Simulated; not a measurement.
# Cu wire along [111], 31 atoms a period: bands by functional and under strain, part 2 of 4

Wanted: the relaxed geometry and the bands of the Cu wire along [111], 31 atoms a period.

DFT PBE, plane waves, PAW; relaxation of a wire's period (the session's first sound run).

So far. Step 2 (Relaxing the period): The cell's length comes to 6.139 Å with spin left out.

## Step 3: The wire at its relaxed period

This step: DFT PBE, plane waves, PAW; bands of a perfect wire.

At the relaxed period the bands are computed along the axis; those that cross an energy going forward count the channels that a perfect wire would open there.

The input, input.yaml:

```yaml
crystal:
  lattice:
    - [14.5, 0.0, 0.0]
    - [0.0, 14.21, 0.0]
    - [0.0, 0.0, 6.1387906922]
  atoms:
    - { symbol: Cu, position: [0.32215501, 0.499989672, 0.0] }
    - { symbol: Cu, position: [0.411056344, 0.657194024, 0.999908341] }
    - { symbol: Cu, position: [0.500013546, 0.499989672, 0.0] }
    - { symbol: Cu, position: [0.588970749, 0.657194024, 0.999908341] }
    - { symbol: Cu, position: [0.243159809, 0.449733751, 0.337283409] }
    - { symbol: Cu, position: [0.328915677, 0.298055369, 0.337325194] }
    - { symbol: Cu, position: [0.321721554, 0.605022923, 0.325975232] }
    - { symbol: Cu, position: [0.412803283, 0.448616929, 0.330186817] }
    - { symbol: Cu, position: [0.414176209, 0.752107861, 0.337139181] }
    - { symbol: Cu, position: [0.500013546, 0.602775009, 0.330066691] }
    - { symbol: Cu, position: [0.500013546, 0.289985343, 0.326179169] }
    - { symbol: Cu, position: [0.58722381, 0.448616929, 0.330186817] }
    - { symbol: Cu, position: [0.585850883, 0.752107861, 0.337139181] }
    - { symbol: Cu, position: [0.671111416, 0.298055369, 0.337325194] }
    - { symbol: Cu, position: [0.678305539, 0.605022923, 0.325975232] }
    - { symbol: Cu, position: [0.756867284, 0.449733751, 0.337283409] }
    - { symbol: Cu, position: [0.243159809, 0.550245593, 0.662716591] }
    - { symbol: Cu, position: [0.328915677, 0.701923975, 0.662674806] }
    - { symbol: Cu, position: [0.321721554, 0.394956421, 0.674024768] }
    - { symbol: Cu, position: [0.414176209, 0.247871482, 0.662860819] }
    - { symbol: Cu, position: [0.412803283, 0.551362415, 0.669813183] }
    - { symbol: Cu, position: [0.500013546, 0.397204334, 0.669933309] }
    - { symbol: Cu, position: [0.500013546, 0.709994001, 0.673820831] }
    - { symbol: Cu, position: [0.585850883, 0.247871482, 0.662860819] }
    - { symbol: Cu, position: [0.58722381, 0.551362415, 0.669813183] }
    - { symbol: Cu, position: [0.671111416, 0.701923975, 0.662674806] }
    - { symbol: Cu, position: [0.678305539, 0.394956421, 0.674024768] }
    - { symbol: Cu, position: [0.756867284, 0.550245593, 0.662716591] }
    - { symbol: Cu, position: [0.411056344, 0.342785319, 9.1659e-05] }
    - { symbol: Cu, position: [0.588970749, 0.342785319, 9.1659e-05] }
    - { symbol: Cu, position: [0.677872083, 0.499989672, 0.0] }
kpoints:
  mp_grid: { grid: [1, 1, 14] }
  band_path: { path: ["Γ", Z], npoints: 50 }
scf:
  occupations: { method: fermi_dirac, width: 0.05 }
hamiltonian:
  xc: pbe
output:
  dos: { e_range: [-5, 4] }
  write_potential: true
  write_density: true
  volumetric_format: npy
  elf: true
```

Started as:

```sh
> dft run input.yaml --threads 4 --pin off --max-ram 16384MiB --backend cpu --events-out ev --progress --plain --runs-dir out
```

Numbers of over 12 decimals in the logs are rounded to 6 here.

Output:

```text
[...]
Crystal: 31 atoms, lattice volume = 1264.867 Å³
Basis set: ecut = 420 eV, 24751 PW (Γ)
Bands: 354, of which v1, the nominal top of the filled ones, is band 295 counted from 1 (294 counted from 0)
Symmetry: 4 space group operations
[...]
k-points: 8 of 14
[...]
SCF iter   1: F=—  HF=-205362.460390 eV  |F-HF|=—  |Δ(HF+E_count)|=         —  Δρ=2.37e-3  dr2=7.79e-2  ethr=1.77e-3  ⟨swp⟩=6.9  Hψ=11093  notcnv=0  defer=285
[...]
SCF iter  11: F=-205362.494903 eV  HF=-205362.494903 eV  |F-HF|=2.69e-8  |Δ(HF+E_count)|=   2.01e-8  Δρ=1.99e-6  dr2=3.83e-8  ethr=1.70e-11  ⟨swp⟩=14.6  Hψ=11918  notcnv=0
SCF 1 converged in 11 iterations: F = -205362.494903 eV  dr2 = 3.83e-8
[...]
NSCF: frozen V_eff on 51 k-points
WARN: pass on a band path, mesh or list of k-points: the 51 k-points are solved 20 at a time at the most, because the 14.40 GiB of host memory that the pass is priced against does not hold them all with the solver's workspace as planned. The pass can take longer, above all where fewer k-points are solved at a time than the run has threads. As a rule a larger memory budget leaves room for more at once. The budget is what a run with no `--max-ram-frac` typed is planned for, 0.8 of the host's memory or its container's limit. More memory there lifts it, and so does a share over 0.88 that is typed (of such a share the budget is ten elevenths): [rest of the remark cut]
WARN: The output density's exchange-correlation potential varies sharply where the density is thin. Do not read a vacuum level from v_tot or v_xc, or from such a field of the output density. On a cell that repeats whose density bears no net charge and no dipole along the vacuum's axis use v_es (v_loc + v_h of the components); under efield.dipole_correction with no amplitude use v_es + v_field, which holds any externa [...]
SCF converged after 11 iterations
Free energy (F): -205362.494903 eV
[...]
Internal energy: -205362.383658 eV  (E = F + TS)
E sigma→0 (E₀):  -205362.439280 eV
Entropy (-TS):   -0.111245 eV (-3.589 meV/atom)
Fermi energy:    1.861718 eV
[...]
--- Band table (eV; the first three rows and the last of 8) ---
  k-point 0: bands = [... 291 lower, 1.3238, 1.3239, 1.8244, 1.8247, 2.4325, 2.4558, 2.5283, 2.5291, ... 55 higher]
  k-point 1: bands = [... 291 lower, 1.4250, 1.4262, 1.9578, 1.9588, 2.2336, 2.2353, 2.4495, 2.4719, ... 55 higher]
  k-point 2: bands = [... 291 lower, 1.4533, 1.4543, 1.8009, 1.8021, 2.1613, 2.3700, 2.3781, 2.5320, ... 55 higher]
  k-point 7: bands = [... 291 lower, 0.9862, 1.3184, 1.7935, 1.8785, 2.0501, 2.0522, 2.2965, 2.2972, ... 55 higher]
```

It took 9.9 min on 4 threads of Arm Neoverse V1, shared host; peak memory 10 GiB; 39 min of CPU time.

This step gave:

```yaml
energy_at_zero_smearing: -205362.4393 eV
band_gap: 0 eV
```

Electronic bands along the path, in eV, zero at the Fermi level; # counts the bands kept:

```csv
point,#64,#65,#66,#67,#68,#69,#70,#71
Γ,-0.54,-0.54,-0.04,-0.04,0.57,0.59,0.67,0.67
halfway,-0.68,-0.23,-0.20,-0.20,-0.18,0.66,0.68,0.75
Z,-0.88,-0.54,-0.07,0.02,0.19,0.19,0.43,0.44
```

Electrostatic potential energy in the cb plane at fractional x = 0.411, with atoms of Cu within 0.2 Å of it. With pseudopotentials it is smooth inside the atoms' cores, unlike the true potential.

Values in eV, 13 rows by 16 columns, each cell a mean:
```
  6   6   6   6   6   6   6   6   6   6   6   6   6   6   6   6
  6   6   6   5   5   5   5   5   6   6   6   6   6   6   6   6
  6   5   4  -3 -19 -27 -22  -7   3   5   5   6   6   6   6   6
-13  -7   0  -8 -31 -40 -35 -15   1   2   2   2   3   3  -1 -11
-49 -38  -9   2   2   2   2   4   4   2   0   0   2  -1 -23 -46
 -2   1   4   4   3   2   3   3  -4 -28 -44 -44 -28  -3   1  -1
  2   3   2  -6 -23 -30 -24  -8  -1  -9 -19 -18  -8   2   3   2
 -9  -4   0 -10 -31 -38 -32 -11   1   3   2   2   3   3   0  -7
-50 -39  -9   2   2   1   2   4   4   2  -1   0   2  -1 -23 -48
 -4   0   3   4   3   2   3   2  -6 -32 -47 -45 -26  -2   1  -3
  6   6   6   6   6   6   6   5   2  -8 -16 -15  -5   3   5   6
  6   6   6   6   6   6   6   6   6   6   5   5   6   6   6   6
  6   6   6   6   6   6   6   6   6   6   6   6   6   6   6   6
```
Columns run along c (6.1 Å; values clipped at the 3rd and 97th percentile), rows up along b (14.2 Å). Atoms in or near the plane, at fractional coordinates: Cu at (0.00, 0.66), Cu at (0.33, 0.45), Cu at (0.34, 0.75), Cu at (0.66, 0.25), Cu at (0.67, 0.55), Cu at (0.00, 0.34).

Valence density in the cb plane at fractional x = 0.411, with atoms of Cu within 0.2 Å of it. It is the smooth field of the valence electrons, not physical close to the nuclei.

Values in e/Å³, 13 rows by 16 columns, each cell a mean:
```
 0  0  0  0  0  0  0  0  0  0  0  0  0  0  0  0
 0  0  0  0  0  0  0  0  0  0  0  0  0  0  0  0
 0  0  0  0  3  9  5  1  0  0  0  0  0  0  0  0
 2  1  0  1  7 23 12  1  0  0  0  0  0  0  0  1
30  7  1  0  0  0  0  0  0  0  0  0  0  0  2 17
 0  0  0  0  0  0  0  0  0  4 22 22  3  0  0  0
 0  0  0  1  5 12  5  1  0  1  4  4  1  0  0  0
 1  1  0  1  8 21  9  1  0  0  0  0  0  0  0  1
31  7  1  0  0  0  0  0  0  0  0  0  0  0  2 18
 1  0  0  0  0  0  0  0  1  5 25 20  3  0  0  0
 0  0  0  0  0  0  0  0  0  1  3  2  1  0  0  0
 0  0  0  0  0  0  0  0  0  0  0  0  0  0  0  0
 0  0  0  0  0  0  0  0  0  0  0  0  0  0  0  0
```
Columns run along c (6.1 Å), rows up along b (14.2 Å). Atoms in or near the plane, at fractional coordinates: Cu at (0.00, 0.66), Cu at (0.33, 0.45), Cu at (0.34, 0.75), Cu at (0.66, 0.25), Cu at (0.67, 0.55), Cu at (0.00, 0.34).

ELF in the cb plane at fractional x = 0.411, with atoms of Cu within 0.2 Å of it. It is the smooth field of the valence electrons, not physical close to the nuclei.

Values, 13 rows by 16 columns, each cell a mean:
```
0.00 0.00 0.01 0.01 0.02 0.02 0.02 0.02 0.01 0.01 0.01 0.00 0.00 0.00 0.00 0.00
0.03 0.05 0.07 0.09 0.10 0.10 0.10 0.11 0.11 0.11 0.09 0.07 0.05 0.04 0.02 0.02
0.13 0.16 0.16 0.15 0.22 0.32 0.26 0.17 0.20 0.27 0.27 0.23 0.21 0.18 0.15 0.12
0.22 0.21 0.21 0.20 0.31 0.51 0.38 0.20 0.23 0.28 0.25 0.25 0.29 0.28 0.21 0.20
0.64 0.31 0.18 0.26 0.27 0.24 0.22 0.21 0.21 0.20 0.21 0.24 0.27 0.21 0.21 0.49
0.21 0.20 0.22 0.24 0.23 0.24 0.26 0.24 0.18 0.25 0.53 0.52 0.24 0.19 0.24 0.23
0.23 0.25 0.23 0.19 0.26 0.37 0.28 0.20 0.20 0.22 0.26 0.25 0.20 0.21 0.24 0.23
0.22 0.22 0.21 0.19 0.32 0.48 0.33 0.18 0.20 0.25 0.24 0.23 0.24 0.23 0.20 0.21
0.65 0.32 0.18 0.26 0.27 0.23 0.22 0.22 0.21 0.21 0.22 0.24 0.27 0.21 0.21 0.50
0.18 0.19 0.25 0.29 0.27 0.26 0.28 0.27 0.19 0.29 0.57 0.51 0.23 0.19 0.22 0.20
0.10 0.10 0.13 0.16 0.19 0.22 0.25 0.23 0.17 0.17 0.21 0.20 0.16 0.14 0.14 0.12
0.01 0.01 0.02 0.03 0.04 0.06 0.07 0.09 0.09 0.09 0.09 0.08 0.08 0.06 0.04 0.03
0.00 0.00 0.00 0.00 0.00 0.00 0.00 0.00 0.01 0.01 0.01 0.01 0.01 0.01 0.00 0.00
```
Columns run along c (6.1 Å), rows up along b (14.2 Å). Atoms in or near the plane, at fractional coordinates: Cu at (0.00, 0.66), Cu at (0.33, 0.45), Cu at (0.34, 0.75), Cu at (0.66, 0.25), Cu at (0.67, 0.55), Cu at (0.00, 0.34).

Between Γ and Z the bands cross the Fermi level 9 times, so a perfect wire would conduct at least 9 G₀, with spin left out.

## Step 4: Another level of theory, k-mesh 1×1×10

This step: DFT LDA, plane waves, PAW; bands of a perfect wire at the PBE geometry.

The atoms stay at the PBE geometry and the functional changes. At fixed atoms LDA and the gradient-corrected functionals usually give like bands; this run checks that. Against the first PBE run of this kind, the mesh along the wire has 10 points against 14.

Edit input.yaml of step 3 so:

```diff
@@ -38,3 +38,3 @@
 kpoints:
-  mp_grid: { grid: [1, 1, 14] }
+  mp_grid: { grid: [1, 1, 10] }
   band_path: { path: ["Γ", Z], npoints: 50 }
@@ -43,8 +43,2 @@
 hamiltonian:
-  xc: pbe
-output:
-  dos: { e_range: [-5, 4] }
-  write_potential: true
-  write_density: true
-  volumetric_format: npy
-  elf: true
+  xc: lda
```

Output:

```text
[...]
Crystal: 31 atoms, lattice volume = 1264.867 Å³
Basis set: ecut = 420 eV, 24751 PW (Γ)
Bands: 354, of which v1, the nominal top of the filled ones, is band 295 counted from 1 (294 counted from 0)
Symmetry: 4 space group operations
[...]
k-points: 6 of 10
[...]
SCF iter   1: F=—  HF=-203203.191508 eV  |F-HF|=—  |Δ(HF+E_count)|=         —  Δρ=1.18e-2  dr2=8.46e-1  ethr=1.77e-3  ⟨swp⟩=7.0  Hψ=8432  notcnv=0  defer=176
[...]
SCF iter  11: F=-203203.008590 eV  HF=-203203.008590 eV  |F-HF|=1.94e-8  |Δ(HF+E_count)|=   7.61e-8  Δρ=1.28e-6  dr2=1.81e-8  ethr=1.70e-11  ⟨swp⟩=13.8  Hψ=9265  notcnv=0
SCF 1 converged in 11 iterations: F = -203203.008590 eV  dr2 = 1.81e-8
[...]
SCF converged after 11 iterations
Free energy (F): -203203.008590 eV
[...]
Internal energy: -203202.897157 eV  (E = F + TS)
E sigma→0 (E₀):  -203202.952873 eV
Entropy (-TS):   -0.111433 eV (-3.595 meV/atom)
Fermi energy:    1.502408 eV
[...]
--- Band table (eV; the first three rows and the last of 6) ---
  k-point 0: bands = [... 291 lower, 0.9333, 0.9334, 1.4496, 1.4499, 2.0597, 2.0795, 2.1418, 2.1425, ... 55 higher]
  k-point 1: bands = [... 291 lower, 1.0698, 1.0709, 1.5783, 1.5801, 1.8301, 1.8310, 2.0279, 2.0922, ... 55 higher]
  k-point 2: bands = [... 291 lower, 0.9756, 1.0210, 1.2848, 1.2853, 1.4804, 2.0980, 2.1147, 2.4561, ... 55 higher]
  k-point 5: bands = [... 291 lower, 0.6041, 0.9416, 1.4292, 1.4916, 1.6807, 1.6825, 1.9342, 1.9347, ... 55 higher]
```

Elapsed: 8.9 min, on 4 threads; peak memory 14 GiB.

Numbers from this step:

```
energy at zero smearing : -203202.9529 eV
```

The electronic bands at the labelled points (eV, zero at the Fermi level; # counts the bands kept):

```csv
point,#64,#65,#66,#67,#68,#69,#70,#71
Γ,-0.57,-0.57,-0.05,-0.05,0.56,0.58,0.64,0.64
halfway,-0.71,-0.25,-0.21,-0.21,-0.20,0.64,0.66,0.72
Z,-0.90,-0.56,-0.07,-0.01,0.18,0.18,0.43,0.43
```

Bands cross the Fermi level, as under PBE at the relaxed period.

## Step 5: Another level of theory, k-mesh 1×1×10 (run 2)

This step: DFT PBEsol, plane waves, PAW; bands of a perfect wire at the PBE geometry.

The atoms stay at the PBE geometry and the functional changes. At fixed atoms LDA and the gradient-corrected functionals usually give like bands; this run checks that. Against the first PBE run of this kind, the mesh along the wire has 10 points against 14.

Edit input.yaml of step 4 so:

```diff
@@ -43,2 +43,2 @@
 hamiltonian:
-  xc: lda
+  xc: pbesol
```

Output:

```text
[...]
Crystal: 31 atoms, lattice volume = 1264.867 Å³
Basis set: ecut = 420 eV, 24751 PW (Γ)
Bands: 354, of which v1, the nominal top of the filled ones, is band 295 counted from 1 (294 counted from 0)
Symmetry: 4 space group operations
[...]
k-points: 6 of 10
[...]
--- Band table (eV; the first three rows and the last of 6) ---
  k-point 0: bands = [... 291 lower, 1.2004, 1.2005, 1.7044, 1.7047, 2.3104, 2.3309, 2.3986, 2.3992, ... 55 higher]
  k-point 1: bands = [... 291 lower, 1.3323, 1.3334, 1.8335, 1.8353, 2.0840, 2.0848, 2.2785, 2.3425, ... 55 higher]
  k-point 2: bands = [... 291 lower, 1.2381, 1.2702, 1.5413, 1.5418, 1.7326, 2.3482, 2.3654, 2.7035, ... 55 higher]
  k-point 5: bands = [... 291 lower, 0.8691, 1.1907, 1.6554, 1.7516, 1.9354, 1.9373, 2.1681, 2.1689, ... 55 higher]
[key lines of the parts left out:]
SCF converged after 11 iterations
Free energy (F): -204230.149777 eV
Fermi energy:    1.753561 eV
```

Elapsed: 9 min, on 4 threads; peak memory 14 GiB; 36 min of CPU time.

Bands cross the Fermi level, as under PBE at the relaxed period.

## Step 6: Levels at the same atoms, cutoff 500 eV, k-mesh 1×1×10

This step: DFT r2SCAN, plane waves, PAW; bands of a perfect wire at the PBE geometry.

The atoms stay at the PBE geometry and the functional changes. r2SCAN also reads the kinetic-energy density; it often gives larger moments and wider gaps than PBE, at a higher cost. Against the first PBE run of this kind, the cutoff is 500 eV against 420 and the mesh along the wire has 10 points against 14.

Edit input.yaml of step 5 so:

```diff
@@ -43,2 +43,2 @@
 hamiltonian:
-  xc: pbesol
+  xc: r2scan
```

Output:

```text
[...]
Crystal: 31 atoms, lattice volume = 1264.867 Å³
Basis set: ecut = 500 eV, 32089 PW (Γ), exchange–correlation on 432×432×180 points (64 copies of the dense FFT grid, shifted against one another)
Bands: 354, of which v1, the nominal top of the filled ones, is band 295 counted from 1 (294 counted from 0)
Symmetry: 4 space group operations
[...]
k-points: 6 of 10
[...]
--- Band table (eV; the first three rows and the last of 6) ---
  k-point 0: bands = [... 291 lower, 1.2290, 1.2291, 1.7723, 1.7727, 2.4022, 2.4236, 2.5015, 2.5022, ... 55 higher]
  k-point 1: bands = [... 291 lower, 1.3720, 1.3733, 1.9045, 1.9064, 2.1676, 2.1685, 2.3763, 2.4353, ... 55 higher]
  k-point 2: bands = [... 291 lower, 1.2751, 1.3120, 1.5935, 1.5941, 1.8013, 2.4437, 2.4619, 2.8161, ... 55 higher]
  k-point 5: bands = [... 291 lower, 0.8852, 1.2297, 1.7239, 1.8311, 2.0137, 2.0159, 2.2516, 2.2526, ... 55 higher]
[key lines of the parts left out:]
SCF converged after 12 iterations
Free energy (F): -205547.483821 eV
Fermi energy:    1.823664 eV
```

Wall time 14 min (4 threads); peak memory 11 GiB.

Bands cross the Fermi level, as under PBE at the relaxed period.

(Continued in part 3 of 4.)

[Logs are printed without paths, hosts, clocks, repeated set-up lines and the standing remarks that a program may print on its own settings, such as how far it seeks lower states.]

[Hosts, paths, dates, database ids (printed as entryN), source tags and the programs' standing remarks are cut or masked in the printed files.]
